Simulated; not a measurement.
# Changed inputs in constrained RPA: IrS2 (1T sheet)

What does U in IrS2 (1T sheet) depend on besides the window?

Calculated with an electronic-structure code; constrained RPA on LDA, plane waves, PAW.

## 1. The starting structure

The cell holds 3 atoms: 1 Ir and 2 S. Its edges and angles: a = 3.514 Å, b = 3.514 Å, c = 29.617 Å, α = 90.0°, β = 90.0°, γ = 120.0°. Vacuum lies along c.

The structure was relaxed with LDA. The structure was generated from a model, not taken from a measurement. The runs that relaxed it are not among those shown. The program's search for lower electronic states was switched off, so nothing shows that the state found is the lowest. Spin-orbit coupling is left out unless a step names it. The default PAW set here is soft_2. Its files were made with PBE. The Coulomb interaction is cut off across the vacuum.

## 2. Base: Ir t2g + anion p, bands v9 to v1, 6×6×1 mesh, medium accuracy

Constrained RPA screens the interaction with every transition except those inside the target bands, which a later many-body model would treat itself.

input.yaml

```yaml
crystal:
  lattice:
    - [0.0, 2.48479422, 2.48479422]
    - [2.48479422, -2.48479422, 0.0]
    - [17.09949059, 17.09949059, -17.09949059]
  atoms:
    - { symbol: Ir, position: [0.0, 0.0, 0.3192165679] }
    - { symbol: S, position: [0.3333333333, 0.6666666667, 0.3586601896] }
    - { symbol: S, position: [0.6666666667, 0.3333333333, 0.2797729462] }
  periodic: [true, true, false]
kpoints:
  mp_grid: { grid: [12, 12, 1] }
hamiltonian:
  xc: lda
scf:
  occupations: { method: gaussian, width: 0.08 }
  n_extra_bands: 19
  max_iter: 150
  lower_state_search: "off"
output:
  crpa:
    kmesh: [6, 6, 1]
    target_bands: [v9, v1]
    projections:
      - { species: Ir, l: d, shell: 5, orbitals: [dxz, dyz, dxy] }
      - { species: S, l: p, shell: 3 }
  local_orbitals:
    kmesh: [12, 12, 1]
    orbitals:
      - { species: Ir, l: d, shell: 5, orbitals: [dxz, dyz, dxy] }
      - { species: S, l: p, shell: 3 }
    window: { bands: [v9, v1] }
    seedname: lo
```

Launch:

```bash
$ dft run input.yaml --threads 4 --pin off --max-ram 14745MiB --backend cpu --events-out ev --progress --plain --runs-dir out
```

Numbers of over 12 decimals in the logs are rounded to 6 here.

Log:

```text
scf.n_extra_bands = 19 over 15 filled bands (N_el = 29.0): the run solves 34 bands
Engine: dft, aarch64-unknown-linux-gnu
Pseudopotentials: kind: paw
Pseudopotential: Ir, paw, valence charge 17, recommended cutoff 420 eV (normal), Ir.paw
Pseudopotential: S, paw, valence charge 6, recommended cutoff 420 eV (normal), S.paw
Functional definition: SPW92
  exchange = slater_x
  correlation = pw_c
Crystal: 3 atoms, lattice volume = 316.727 Å³
Basis set: ecut = 420 eV, 6153 PW (Γ)
Bands: 34, of which v1, the nominal top of the filled ones, is band 15 counted from 1 (14 counted from 0)
Symmetry: 12 space group operations
Space group: P-3m1 (ITA 164), of the structure as read, at distance tolerance 6.8e-5 Å
k-points: 19 of 144
Non-local potential: Ir, projectors of the file, l = 0: 3, l = 1: 2, l = 2: 2, l = 3: 1
Non-local potential: S, projectors of the file, l = 0: 2, l = 1: 2, l = 2: 2
PAW form: soft (Blöchl's): semilocal exchange-correlation on the pseudo side does not see the compensation charge
PAW frozen core: Ir, regenerated for the run's functional, and the local potential with it (the file was generated under x = pbe(κ = 0.804, μ = 0.219515), c = pbe(β = 0.066725))
PAW frozen core: S, regenerated for the run's functional, and the local potential with it (the file was generated under x = pbe(κ = 0.804, μ = 0.219515), c = pbe(β = 0.066725))
PAW one-centre angular grid: Ir, 590 points (default); XC on 64 Gauss nodes
PAW one-centre angular grid: S, 110 points (default); XC on 64 Gauss nodes
Initial density: superposition of atomic densities (neutral atoms: chi_scale 0, normalization atom), corrected by the library's trained network
Initial wavefunctions: pseudopotential atomic-orbital guess
Functional: x = slater, c = lda
SCF iter   1: F=—  HF=-13403.115090 eV  |F-HF|=—  |Δ(HF+E_count)|=         —  Δρ=2.81e-3  dr2=1.26e-2  ethr=1.77e-3  ⟨swp⟩=11.9  Hψ=5401  notcnv=0  defer=141
preconditioner: auto → LDOS  [insulator: Δε(μ)=0.114 eV  Ē_g=13.846 eV  σ=0.080 eV  W_gap=0.68  n_scr=16 (ndim 8)  ℏωp=9.6 eV  f_vac=0.792  D(μ)=2.20/eV (n_scr^D=10)  ε∞_Penn≈1.5  β→1.0]
SCF iter   2: F=—  HF=-13403.113645 eV  |F-HF|=—  |Δ(HF+E_count)|=   1.44e-3  Δρ=8.91e-4  dr2=2.76e-3  ethr=4.35e-5  ⟨swp⟩=3.2  Hψ=1381  notcnv=0  defer=243
SCF iter   3: F=—  HF=-13403.112987 eV  |F-HF|=—  |Δ(HF+E_count)|=   6.58e-4  Δρ=3.40e-4  dr2=3.48e-4  ethr=9.50e-6  ⟨swp⟩=3.7  Hψ=832  notcnv=0  defer=243
SCF iter   4: F=—  HF=-13403.112971 eV  |F-HF|=—  |Δ(HF+E_count)|=   1.60e-5  Δρ=9.55e-5  dr2=2.44e-5  ethr=1.20e-6  ⟨swp⟩=3.3  Hψ=848  notcnv=0  defer=243
SCF iter   5: F=—  HF=-13403.112994 eV  |F-HF|=—  |Δ(HF+E_count)|=   2.39e-5  Δρ=2.08e-5  dr2=2.03e-6  ethr=8.40e-8  ⟨swp⟩=2.9  Hψ=872  notcnv=0  defer=240
[...]
cRPA screening: q 28/36 (q-point 15)
cRPA screening: q 30/36 (q-point 16)
cRPA screening: q 34/36 (q-point 17)
cRPA screening: q 36/36 (q-point 22)
SCF converged after 7 iterations
Free energy (F): -13403.112996 eV
Harris-Foulkes:  -13403.112996 eV  (|F-HF|=7.36e-9)
Internal energy: -13403.105434 eV  (E = F + TS)
E sigma→0 (E₀):  -13403.109215 eV
Entropy (-TS):   -0.007562 eV (-2.521 meV/atom)
Fermi energy:    -5.982149 eV
--- Per-component energies (eV) ---
  E_band       = -759.424439
  E_kinetic    = 839.737958
  E_local      = -47254.988198  (includes V_loc(G=0)·N_el)
  E_nonlocal   = 139.309717
  E_hartree    = 23120.609888
  E_xc         = -458.648207
  E_vxc        = -475.008556  (∫ρ·V_xc dr)
  E_paw        = -10091.165743  (= ΣΔE_a)
  E_vpaw       = -249.691079  (= ΣTr[D̂ρ^β])
  E_aug_tail   = 0.000047  (compensation charges beyond the density's cutoff)
  E_ewald      = 20301.321107
  E_core_change = 0.717997  (= ΣΔE_core)
  E_smearing   = -0.007562  (= −TS)
  E_closure    = 0.000000  (closes the sum)
  Σ components = -13403.112996   (vs F -13403.112996, Δ=0.00e0)
--- Band table (eV; the first three rows and the last of 19) ---
  k-point 0: bands = [... 11 lower, -7.1437, -6.6193, -6.6193, -6.2386, -2.0848, -2.0848, -0.8261, -0.7180, ... 15 higher]
  k-point 1: bands = [... 11 lower, -7.0923, -6.9503, -6.4718, -5.8743, -2.6357, -2.2469, -0.6357, -0.4764, ... 15 higher]
  k-point 2: bands = [... 11 lower, -7.5014, -6.5837, -6.2489, -5.6542, -3.4820, -2.5444, -0.1875, -0.0554, ... 15 higher]
  k-point 18: bands = [... 11 lower, -8.6225, -8.0492, -6.2057, -6.2057, -3.3307, -3.3307, 1.2523, 2.7958, ... 15 higher]
  the weakly bound empty levels are not read free of the cell's end (no_gap_told)
--- cRPA (band scheme, projected local orbitals): target bands 7..15 (1-based), 9 Wannier function(s), 6×6×1 mesh, 30 bands' worth read of 35 solved, ecut_chi 136.0 eV, v(q+G=0) probe_charge, pair densities all_electron ---
  χ-basis size per q: N_G = 1104..1167
  window electrons = 17.0000, filled by tetrahedron_uncorrected; constrained ε̄⁻¹(q = 0, 0) head = 0.596354; min gauge Gram eig = 0.3099
  Kanamori averages over each shell's own Wannier functions (sites counted from 0, functions from 1):
  Each shell's averages of U are screened by what lies outside the whole window alone: parameters of one model of all the shells.
    Site 0, 5D, 3 of 5 d orbitals (Wannier functions 1, 2, 3; wannier90's mr 2, 3, 5):
      screened: U = 3.7544 eV, U' = 2.9036 eV, J = 0.4051 eV
      screened, to within: U = 6.8e-3 eV, U' = 6.8e-3 eV, J = 6.4e-4 eV
      bare: V = 14.1857 eV, V' = 12.9879 eV, J = 0.5795 eV
    Site 1, 3P, 3 of 3 p orbitals (Wannier functions 4, 5, 6; wannier90's mr 1, 2, 3):
      screened: U = 3.5849 eV, U' = 2.6996 eV, J = 0.3376 eV
      screened, to within: U = 7.1e-3 eV, U' = 7.1e-3 eV, J = 7.2e-4 eV
      bare: V = 11.3624 eV, V' = 9.6620 eV, J = 0.5851 eV
    Site 2, 3P, 3 of 3 p orbitals (Wannier functions 7, 8, 9; wannier90's mr 1, 2, 3):
      screened: U = 3.5849 eV, U' = 2.6996 eV, J = 0.3376 eV
      screened, to within: U = 7.1e-3 eV, U' = 7.1e-3 eV, J = 7.2e-4 eV
      bare: V = 11.3624 eV, V' = 9.6620 eV, J = 0.5851 eV
  Hermiticity witness max|P − P†| over intra, direct and exchange elements: 8.88e-15 eV (screened), 6.80e-17 eV (bare)
  Reality witness max|Im| over intra, direct and exchange elements: 5.52e-12 eV (screened), 1.21e-11 eV (bare)
```

It took 4.2 min on 4 threads of Arm Neoverse V2, shared host; peak memory 1.8 GiB; 16 min of CPU time.

This step gave:

```
U                                                 : 3.754 eV
U prime (inter-orbital)                           : 2.904 eV
J                                                 : 0.4051 eV
bare V                                            : 14.19 eV
bare J                                            : 0.5795 eV
stated bound on U                                 : 0.006782 eV
U over bare V                                     : 0.2647
electrons in the window                           : 17.00
head of the constrained inverse dielectric matrix : 0.5964
least eigenvalue of the projection's overlap      : 0.3099
target functions                                  : 9
bands in the sums                                 : 30
r.m.s. miss of the model bands                    : 6.97e-4 eV
width of the target bands                         : 7.292 eV
weight of the projected orbitals in the window    : 0.9381
```

On the Ir t2g shell, screening brings the on-site interaction from 14.2 eV down to U = 3.75 eV.

## 3. Changed: 9×9×1 mesh

Edit input.yaml of step 2 so:

```diff
@@ -21,3 +21,3 @@
   crpa:
-    kmesh: [6, 6, 1]
+    kmesh: [9, 9, 1]
     target_bands: [v9, v1]
@@ -26,8 +26 @@
       - { species: S, l: p, shell: 3 }
-  local_orbitals:
-    kmesh: [12, 12, 1]
-    orbitals:
-      - { species: Ir, l: d, shell: 5, orbitals: [dxz, dyz, dxy] }
-      - { species: S, l: p, shell: 3 }
-    window: { bands: [v9, v1] }
-    seedname: lo
```

Log:

```text
[...]
Crystal: 3 atoms, lattice volume = 316.727 Å³
Basis set: ecut = 420 eV, 6153 PW (Γ)
Bands: 34, of which v1, the nominal top of the filled ones, is band 15 counted from 1 (14 counted from 0)
Symmetry: 12 space group operations
[...]
k-points: 19 of 144
[...]
SCF iter   1: F=—  HF=-13403.115090 eV  |F-HF|=—  |Δ(HF+E_count)|=         —  Δρ=2.81e-3  dr2=1.26e-2  ethr=1.77e-3  ⟨swp⟩=11.9  Hψ=5401  notcnv=0  defer=141
[...]
SCF iter   7: F=-13403.112996 eV  HF=-13403.112996 eV  |F-HF|=7.36e-9  |Δ(HF+E_count)|=   3.61e-8  Δρ=9.81e-7  dr2=2.07e-9  ethr=3.45e-10  ⟨swp⟩=21.5  Hψ=6132  notcnv=0
SCF 1 converged in 7 iterations: F = -13403.112996 eV  dr2 = 2.07e-9
[...]
NSCF: frozen V_eff on 12 k-points
[...]
cRPA screening: q 1/81
cRPA screening: q 2/81
cRPA screening: q 6/81 (q-point 3)
cRPA screening: q 10/81 (q-point 4)
cRPA screening: q 14/81 (q-point 5)
[...]
k-point 18: bands = [... 11 lower, -8.6225, -8.0492, -6.2057, -6.2057, -3.3307, -3.3307, 1.2523, 2.7958, ... 15 higher]
  the weakly bound empty levels are not read free of the cell's end (no_gap_told)
[...]
χ-basis size per q: N_G = 1104..1167
[...]
Site 0, 5D, 3 of 5 d orbitals (Wannier functions 1, 2, 3; wannier90's mr 2, 3, 5):
      screened: U = 3.7434 eV, U' = 2.8924 eV, J = 0.4054 eV
      screened, to within: U = 6.6e-3 eV, U' = 6.6e-3 eV, J = 6.2e-4 eV
      bare: V = 14.1782 eV, V' = 12.9805 eV, J = 0.5794 eV
    Site 1, 3P, 3 of 3 p orbitals (Wannier functions 4, 5, 6; wannier90's mr 1, 2, 3):
      screened: U = 3.5604 eV, U' = 2.6740 eV, J = 0.3375 eV
      screened, to within: U = 6.7e-3 eV, U' = 6.7e-3 eV, J = 6.9e-4 eV
      bare: V = 11.3542 eV, V' = 9.6519 eV, J = 0.5852 eV
    Site 2, 3P, 3 of 3 p orbitals (Wannier functions 7, 8, 9; wannier90's mr 1, 2, 3):
      screened: U = 3.5604 eV, U' = 2.6740 eV, J = 0.3375 eV
      screened, to within: U = 6.7e-3 eV, U' = 6.7e-3 eV, J = 6.9e-4 eV
      bare: V = 11.3542 eV, V' = 9.6519 eV, J = 0.5852 eV
[...]
[key lines of the parts left out:]
SCF converged after 7 iterations
Free energy (F): -13403.112996 eV
Fermi energy:    -5.982149 eV
```

Elapsed: 16 min, on 4 threads; peak memory 2 GiB; 63 min of CPU time.

Numbers from this step:

```
U                                                 : 3.743 eV
U prime (inter-orbital)                           : 2.892 eV
J                                                 : 0.4054 eV
bare V                                            : 14.18 eV
bare J                                            : 0.5794 eV
stated bound on U                                 : 0.006544 eV
U over bare V                                     : 0.2640
electrons in the window                           : 17.00
head of the constrained inverse dielectric matrix : 0.6042
least eigenvalue of the projection's overlap      : 0.3099
target functions                                  : 9
bands in the sums                                 : 30
width of the target bands                         : 7.292 eV
weight of the projected orbitals in the window    : 0.9381
```

On the Ir t2g shell, screening brings the on-site interaction from 14.2 eV down to U = 3.74 eV.

## 4. Changed: 3×3×1 mesh

Edit input.yaml of step 3 so:

```diff
@@ -21,3 +21,3 @@
   crpa:
-    kmesh: [9, 9, 1]
+    kmesh: [3, 3, 1]
     target_bands: [v9, v1]
```

Log:

```text
[...]
Crystal: 3 atoms, lattice volume = 316.727 Å³
Basis set: ecut = 420 eV, 6153 PW (Γ)
Bands: 34, of which v1, the nominal top of the filled ones, is band 15 counted from 1 (14 counted from 0)
Symmetry: 12 space group operations
[...]
k-points: 19 of 144
[...]
screened: U = 3.6680 eV, U' = 2.7897 eV, J = 0.3328 eV
      screened, to within: U = 8.1e-3 eV, U' = 8.1e-3 eV, J = 8.4e-4 eV
      bare: V = 11.4378 eV, V' = 9.7561 eV, J = 0.5767 eV
    Site 2, 3P, 3 of 3 p orbitals (Wannier functions 7, 8, 9; wannier90's mr 1, 2, 3):
      screened: U = 3.6680 eV, U' = 2.7897 eV, J = 0.3328 eV
      screened, to within: U = 8.1e-3 eV, U' = 8.1e-3 eV, J = 8.4e-4 eV
      bare: V = 11.4378 eV, V' = 9.7561 eV, J = 0.5767 eV
[...]
[key lines of the parts left out:]
SCF converged after 7 iterations
Free energy (F): -13403.112996 eV
Fermi energy:    -5.982149 eV
```

The job ended after 37 s (4 threads; peak memory 1.7 GiB).

This step gave:

* U: 3.858 eV
* U prime (inter-orbital): 3.003 eV
* J: 0.4073 eV
* bare V: 14.28 eV
* bare J: 0.5811 eV
* stated bound on U: 0.007857 eV
* U over bare V: 0.2702
* electrons in the window: 17.00
* head of the constrained inverse dielectric matrix: 0.5941
* least eigenvalue of the projection's overlap: 0.3099
* target functions: 9
* bands in the sums: 30
* width of the target bands: 7.292 eV
* weight of the projected orbitals in the window: 0.9381

On the Ir t2g shell, screening brings the on-site interaction from 14.3 eV down to U = 3.86 eV.

## 5. Changed: accuracy high

Edit input.yaml of step 4 so:

```diff
@@ -21,3 +21,3 @@
   crpa:
-    kmesh: [3, 3, 1]
+    kmesh: [6, 6, 1]
     target_bands: [v9, v1]
@@ -26 +26,2 @@
       - { species: S, l: p, shell: 3 }
+    accuracy: high
```

Log:

```text
[...]
Crystal: 3 atoms, lattice volume = 316.727 Å³
Basis set: ecut = 420 eV, 6153 PW (Γ)
Bands: 34, of which v1, the nominal top of the filled ones, is band 15 counted from 1 (14 counted from 0)
Symmetry: 12 space group operations
[...]
k-points: 19 of 144
[...]
screened: U = 3.5854 eV, U' = 2.7000 eV, J = 0.3376 eV
      screened, to within: U = 5.5e-4 eV, U' = 5.5e-4 eV, J = 6.3e-5 eV
      bare: V = 11.3624 eV, V' = 9.6620 eV, J = 0.5851 eV
    Site 2, 3P, 3 of 3 p orbitals (Wannier functions 7, 8, 9; wannier90's mr 1, 2, 3):
      screened: U = 3.5854 eV, U' = 2.7000 eV, J = 0.3376 eV
      screened, to within: U = 5.5e-4 eV, U' = 5.5e-4 eV, J = 6.3e-5 eV
      bare: V = 11.3624 eV, V' = 9.6620 eV, J = 0.5851 eV
[...]
[key lines of the parts left out:]
SCF converged after 7 iterations
Free energy (F): -13403.112996 eV
Fermi energy:    -5.982149 eV
```

Wall time 7.1 min (4 threads); peak memory 2 GiB.

Numbers from this step:

| Quantity | Value |
| --- | --- |
| U | 3.755 eV |
| U prime (inter-orbital) | 2.904 eV |
| J | 0.4052 eV |
| bare V | 14.19 eV |
| bare J | 0.5795 eV |
| stated bound on U | 5.74e-4 eV |
| U over bare V | 0.2647 |
| electrons in the window | 17.00 |
| head of the constrained inverse dielectric matrix | 0.5964 |
| least eigenvalue of the projection's overlap | 0.3099 |
| target functions | 9 |
| bands in the sums | 30 |
| width of the target bands | 7.292 eV |
| weight of the projected orbitals in the window | 0.9381 |

On the Ir t2g shell, screening brings the on-site interaction from 14.2 eV down to U = 3.75 eV.

## 6. Changed: smooth pair densities

Edit input.yaml of step 5 so:

```diff
@@ -26,2 +26,2 @@
       - { species: S, l: p, shell: 3 }
-    accuracy: high
+    pair_densities: pseudo
```

Log:

```text
[...]
Crystal: 3 atoms, lattice volume = 316.727 Å³
Basis set: ecut = 420 eV, 6153 PW (Γ)
Bands: 34, of which v1, the nominal top of the filled ones, is band 15 counted from 1 (14 counted from 0)
Symmetry: 12 space group operations
[...]
k-points: 19 of 144
[...]
screened, sum over states alone: U = 4.0863 eV, U' = 2.9317 eV, J = 0.4439 eV
      bare: V = 11.3624 eV, V' = 9.6620 eV, J = 0.5851 eV
    Site 2, 3P, 3 of 3 p orbitals (Wannier functions 7, 8, 9; wannier90's mr 1, 2, 3):
      screened: U = 3.5925 eV, U' = 2.7017 eV, J = 0.3405 eV
      screened, to within: U = 5.3e-3 eV, U' = 5.3e-3 eV, J = 5.5e-4 eV
      screened, sum over states alone: U = 4.0863 eV, U' = 2.9317 eV, J = 0.4439 eV
      bare: V = 11.3624 eV, V' = 9.6620 eV, J = 0.5851 eV
[...]
[key lines of the parts left out:]
SCF converged after 7 iterations
Free energy (F): -13403.112996 eV
Fermi energy:    -5.982149 eV
```

Elapsed: 3.7 min, on 4 threads; peak memory 1.8 GiB; 14 min of CPU time.

This step gave:

```
U                                                 : 3.777 eV
U prime (inter-orbital)                           : 2.899 eV
J                                                 : 0.4182 eV
bare V                                            : 14.19 eV
bare J                                            : 0.5795 eV
stated bound on U                                 : 0.005796 eV
U over bare V                                     : 0.2662
electrons in the window                           : 17.00
head of the constrained inverse dielectric matrix : 0.5966
least eigenvalue of the projection's overlap      : 0.3099
target functions                                  : 9
bands in the sums                                 : 30
width of the target bands                         : 7.292 eV
weight of the projected orbitals in the window    : 0.9381
```

On the Ir t2g shell, screening brings the on-site interaction from 14.2 eV down to U = 3.78 eV.

[end of part 1 of 2]

[Paths, hosts, dates, memory and timing lines, banners, echoed tables and standing remarks are left out of the program output.]

[Logs are printed without paths, hosts, clocks, repeated set-up lines and the standing remarks that a program may print on its own settings, such as how far it seeks lower states.]

[Runs of the session that timed out or met a known fault of the program may be left out.]

[Hosts, paths, dates, database ids (printed as entryN), source tags and the programs' standing remarks are cut or masked in the printed files.]
